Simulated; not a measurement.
## One crystal, many levels of theory: Y2CF2/Y2CF2 (MXene multilayer)

What gap does each level of theory give for Y2CF2/Y2CF2 (MXene multilayer), and in what time?

Calculated with an electronic-structure code; density functionals, hybrids and G0W0, plane waves, PAW.

Report form: the programs' logs are mostly left out.

## 1. The starting structure

The cell holds 10 atoms: 2 C, 4 Y and 4 F. Cell: a = 3.591 Å, b = 3.591 Å, c = 46.300 Å, α = 90.0°, β = 90.0°, γ = 120.0°. It derives from C1F2Y2. Regions: layer 1 (Y2CF2), 5 atoms (1 C, 2 Y and 2 F); layer 2 (Y2CF2), 5 atoms (1 C, 2 Y and 2 F). Vacuum lies along c.

As a file:

```cif
data_structure
_symmetry_space_group_name_H-M 'P 1'
_symmetry_Int_Tables_number 1
_cell_length_a 3.5912
_cell_length_b 3.5912
_cell_length_c 46.3000
_cell_angle_alpha 90.000
_cell_angle_beta 90.000
_cell_angle_gamma 120.000
_cell_volume 517.12
loop_
_atom_site_label
_atom_site_type_symbol
_atom_site_fract_x
_atom_site_fract_y
_atom_site_fract_z
_atom_site_occupancy
C1 C 0.00000 0.00000 0.42977 1
Y2 Y 0.33333 0.66667 0.45914 1
Y3 Y 0.66667 0.33333 0.40028 1
F4 F 0.66667 0.33333 0.48343 1
F5 F 0.33333 0.66667 0.37522 1
C6 C 0.00000 0.00000 0.57023 1
Y7 Y 0.33333 0.66667 0.59972 1
Y8 Y 0.66667 0.33333 0.54086 1
F9 F 0.66667 0.33333 0.62478 1
F10 F 0.33333 0.66667 0.51657 1
```

The structure was relaxed with PBE-D3(BJ). At the settings of the band run the largest force is still 0.07 eV/Å. The runs that relaxed it are not among those shown. The default PAW set here is soft_2. Its files were made with PBE. The Coulomb interaction is cut off across the vacuum.

## 2. PBE on the 6×6×1 mesh

Levels along a band path and on the mesh show where this functional puts the band edges.

This step: DFT, PBE, plane waves, PAW.

File input.yaml:

```yaml
crystal:
  lattice:
    - [3.5911971115, 0.0, 0.0]
    - [-1.7955985558, 3.1100679286, 0.0]
    - [0.0, 0.0, 46.3]
  atoms:
    - { symbol: C, position: [0.0, 0.0, 0.4297657445] }
    - { symbol: "Y", position: [0.3333333333, 0.6666666667, 0.4591384985] }
    - { symbol: "Y", position: [0.6666666667, 0.3333333333, 0.4002769167] }
    - { symbol: F, position: [0.6666666667, 0.3333333333, 0.4834332773] }
    - { symbol: F, position: [0.3333333333, 0.6666666667, 0.375222731] }
    - { symbol: C, position: [0.0, 0.0, 0.5702342555] }
    - { symbol: "Y", position: [0.3333333333, 0.6666666667, 0.5997230833] }
    - { symbol: "Y", position: [0.6666666667, 0.3333333333, 0.5408615015] }
    - { symbol: F, position: [0.6666666667, 0.3333333333, 0.624777269] }
    - { symbol: F, position: [0.3333333333, 0.6666666667, 0.5165667227] }
  periodic: [true, true, false]
kpoints:
  mp_grid: { grid: [6, 6, 1] }
  band_path:
    path:
      - [0, 0, 0]
      - [0.5, 0, 0]
      - [0.3333333333333, 0.3333333333333, 0]
      - [0, 0, 0]
    npoints: 10
hamiltonian:
  xc: pbe
scf:
  occupations: { method: fermi_dirac, width: 0.02 }
  n_extra_bands: 7
output:
  eigenvalues: true
  forces: true
  stress: true
  write_density: true
  write_potential: true
  elf: true
  volumetric_format: npy
```

Started as:

```console
$ dft run input.yaml --threads 4 --pin off --max-ram 17510MiB --backend cpu --events-out ev --progress --plain --runs-dir out
```

The job ended after 11 s (4 threads of Arm Neoverse V1, shared host; peak memory 1.1 GiB; 43 s of CPU time).

Numbers from this step:

```
filled bands                    : 40
gap                             : 1.118 eV
valence top at                  : Γ
conduction bottom at            : M
least direct gap                : 1.278 eV
cell height                     : 46.30 Å
thickness between outer atoms   : 11.55 Å
ionisation potential (top face) : 4.243 eV
electron affinity (top face)    : 3.125 eV
```

Over mesh and path the gap is 1.118 eV, from k = Γ to k = (0.500, 0.000, 0.000). The least direct gap found is 1.278 eV, at k = (0.500, 0.000, 0.000). The program's warnings for this run: xc potential rough in thin density.

## 3. PBE+SOC on the 6×6×1 mesh

This run has two-component orbitals with spin-orbit coupling.

This step: DFT, PBE with spin-orbit coupling, plane waves, PAW.

input.yaml, as its differences from that of step 2:

```diff
@@ -20,8 +20,4 @@
   band_path:
-    path:
-      - [0, 0, 0]
-      - [0.5, 0, 0]
-      - [0.3333333333333, 0.3333333333333, 0]
-      - [0, 0, 0]
-    npoints: 10
+    path: [[0.0, 0.0, 0.0], [0.5, 0.0, 0.0], [0.3333333333, 0.3333333333, 0.0]]
+    npoints: 1
 hamiltonian:
@@ -30,3 +26,6 @@
   occupations: { method: fermi_dirac, width: 0.02 }
-  n_extra_bands: 7
+  n_extra_bands: 14
+magnetization:
+  noncollinear: true
+  spin_orbit: true
 output:
```

The job ended after 56 s (4 threads; peak memory 3.2 GiB).

Numbers from this step:

```yaml
gap: 1.114 eV
valence_top_at: Γ
conduction_bottom_at: M
least_direct_gap: 1.275 eV
cell_height: 46.30 Å
thickness_between_outer_atoms: 11.55 Å
ionisation_potential_top_face: 4.238 eV
electron_affinity_top_face: 3.124 eV
```

Over mesh and listed points the gap is 1.114 eV, from k = Γ to k = (0.500, 0.000, 0.000). The least direct gap found is 1.275 eV, at k = (0.500, 0.000, 0.000). PBE+SOC against PBE: 1.114 − 1.118 = −0.004 eV, with the same mesh, set of files (read in its fully relativistic form for the spin-orbit run) and cutoff, and both edges at the same k points. The spin-orbit run sees mesh and listed points alone, so its gap is an upper bound: the coupling can move an edge off these points, and the change over the zone, its sign included where it is small, is not known. The program's warnings for this run: xc potential rough in thin density.

## 4. HSE06 on the 6×6×1 mesh

HSE06 mixes in a quarter of exact exchange at short range.

This step: DFT, HSE06, plane waves, PAW.

input.yaml, as its differences from that of step 3:

```diff
@@ -23,16 +23,7 @@
 hamiltonian:
-  xc: pbe
+  xc: hse06
 scf:
-  occupations: { method: fermi_dirac, width: 0.02 }
-  n_extra_bands: 14
-magnetization:
-  noncollinear: true
-  spin_orbit: true
+  occupations: { method: fixed }
+  n_extra_bands: 7
 output:
   eigenvalues: true
-  forces: true
-  stress: true
-  write_density: true
-  write_potential: true
-  elf: true
-  volumetric_format: npy
```

Elapsed: 3.1 min, on 4 threads; peak memory 9.3 GiB; 12 min of CPU time.

Numbers from this step:

```yaml
gap: 1.912 eV
valence_top_at: Γ
conduction_bottom_at: M
least_direct_gap: 2.115 eV
ionisation_potential_top_face: 4.602 eV
electron_affinity_top_face: 2.690 eV
exact_exchange_fraction: 0.25
```

Over mesh and listed points the gap is 1.912 eV, from k = Γ to k = (0.500, 0.000, 0.000). The least direct gap found is 2.115 eV, at k = (0.500, 0.000, 0.000). HSE06 against PBE: 1.912 − 1.118 = +0.794 eV, with the same mesh, files and cutoff, and both edges at the same k points.

## 5. G0W0@PBE, 6×6×1 mesh, 415 empty bands, screening to 50 eV

G0W0 replaces the xc potential by a self-energy built once from the orbitals of the start. Levels are corrected in the window of bands that the input names, at points of the mesh.

This step: G0W0 on PBE, plane waves, PAW.

input.yaml, as its differences from that of step 4:

```diff
@@ -19,11 +19,12 @@
   mp_grid: { grid: [6, 6, 1] }
-  band_path:
-    path: [[0.0, 0.0, 0.0], [0.5, 0.0, 0.0], [0.3333333333, 0.3333333333, 0.0]]
-    npoints: 1
 hamiltonian:
-  xc: hse06
+  xc: pbe
 scf:
   occupations: { method: fixed }
-  n_extra_bands: 7
-output:
-  eigenvalues: true
+  convergence: { dr2_threshold: 1.0e-10 }
+gw:
+  n_empty_bands: 415
+  ecut_chi: 50.0
+  qp_bands: [v3, c3]
+  qp_kpoints: band_edges
+  screening: { model: contour_deformation }
```

Elapsed: 4.5 min, on 4 threads; peak memory 3.5 GiB.

This step gave:

```
bands summed                                    : 455
plane waves in the screening matrix             : 401
G0W0 gap over the corrected points              : 1.895 eV
k of the valence top                            : 0, 0, 0
k of the conduction bottom                      : 0, -0.5, 0
starting gap on the mesh                        : 1.118 eV
Z at the valence top                            : 0.7092
Z at the conduction bottom                      : 0.7423
least direct G0W0 gap over the corrected points : 2.075 eV
```

Over 6 of 7 irreducible mesh points the G0W0 gap is 1.895 eV, from k = Γ to k = (0.000, -0.500, 0.000). The PBE gap of this run on the mesh is 1.118 eV. The two states that bound the G0W0 gap lie that far apart at the start, so the correction of the gap is 1.895 − 1.118 = +0.777 eV.

## 6. Gap and time by level

Each gap is the least one over the points named; times are wall times on shared hosts, not benchmarks. A G0W0 time includes the run's own self-consistent start. Runs with listed points see these and the mesh alone, so an edge that moves elsewhere is missed. Rows marked * are further runs, not shown as steps, whose inputs differ from the G0W0 step on the same start in the columns given; solver thresholds can differ too. Symmetry makes (0.500, 0.000, 0.000) and (0.000, -0.500, 0.000) one point.

```tsv
level	mesh	files, cutoff	bands summed, screening	points	gap (eV)	valence top	conduction bottom	least direct gap (eV)	time
PBE	6×6×1	soft_2 PAW, 420 eV	-	mesh and path	1.118	Γ	(0.500, 0.000, 0.000)	1.278	11 s
PBE+SOC	6×6×1	soft_2 PAW, 420 eV	-	mesh and listed points	1.114	Γ	(0.500, 0.000, 0.000)	1.275	56 s
HSE06	6×6×1	soft_2 PAW, 420 eV	-	mesh and listed points	1.912	Γ	(0.500, 0.000, 0.000)	2.115	3.1 min
G0W0@PBE*	6×6×1	soft_2 PAW, 420 eV	213, 28 eV	6 of 7 irreducible mesh points	1.804	Γ	(0.000, -0.500, 0.000)	1.960	91 s
G0W0@PBE	6×6×1	soft_2 PAW, 420 eV	455, 50 eV	6 of 7 irreducible mesh points	1.895	Γ	(0.000, -0.500, 0.000)	2.075	4.5 min
```

## 7. What came out

| Item | Value |
| --- | --- |
| PBE, over mesh and path | 1.118 eV |
| PBE+SOC, over mesh and listed points | 1.114 eV |
| HSE06, over mesh and listed points | 1.912 eV |
| G0W0@PBE (455 bands, 6×6×1), over 6 of 7 irreducible mesh points | 1.895 eV |
| known limits | finite bands, screening cutoff and k mesh; no spin-orbit coupling in G0W0; screening cutoff under 40 eV in some runs |

In words: The rows run from 1.114 eV (PBE+SOC) to 1.912 eV (HSE06). They differ in bands and screening cutoff of G0W0 and the points over which the gap was sought as well as in level, so only pairs that share these are like for like. PBE+SOC against PBE: 1.114 − 1.118 = −0.004 eV, with the same mesh, set of files (read in its fully relativistic form for the spin-orbit run) and cutoff, and both edges at the same k points. The spin-orbit run sees mesh and listed points alone, so its gap is an upper bound: the coupling can move an edge off these points, and the change over the zone, its sign included where it is small, is not known. HSE06 against PBE: 1.912 − 1.118 = +0.794 eV, with the same mesh, files and cutoff, and both edges at the same k points. G0W0@PBE (455 bands, 6×6×1) moves the gap of its own start on the mesh by 1.895 − 1.118 = +0.777 eV, between the same two levels. Both edges that PBE shows over mesh and path lie at k points where levels were corrected. Levels at other points were not corrected, so a lower G0W0 gap elsewhere in the zone is not ruled out. What spin-orbit coupling does to the G0W0 levels was not computed, so no sum with the G0W0 gap is formed. For G0W0@PBE: from 213 bands and 28 eV to 455 bands and 50 eV the gap moves by 1.895 − 1.804 = +0.091 eV; bands and screening cutoff rise together, so their parts are not told apart. Two runs can't test a law of convergence, so the limit is not known. The G0W0 runs are scalar-relativistic. No pair of G0W0 runs that differ in the mesh alone is shown (6×6×1 is a supercell whose nearest images lie 22 Å apart), so the error from the mesh is not known here. G0W0 is shown with one set of atomic data (soft_2 PAW), so the error from the files is not known here. A screening cutoff under 40 eV is crude: G0W0@PBE with 213 bands at 28 eV. Here neighbouring layers have come within bonding distance, so this is no stack of separate sheets.

[Paths, hosts, dates, memory and timing lines, banners, echoed tables and standing remarks are left out of the program output.]

[Logs are printed without paths, hosts, clocks, repeated set-up lines and the standing remarks that a program may print on its own settings, such as how far it seeks lower states.]

[Runs of the session that timed out or met a known fault of the program may be left out.]

[Cells called generated may have been cut or substituted from an entry of the Crystallography Open Database or the Materials Project.]

[Hosts, paths, dates, database ids (printed as entryN), source tags and the programs' standing remarks are cut or masked in the printed files.]
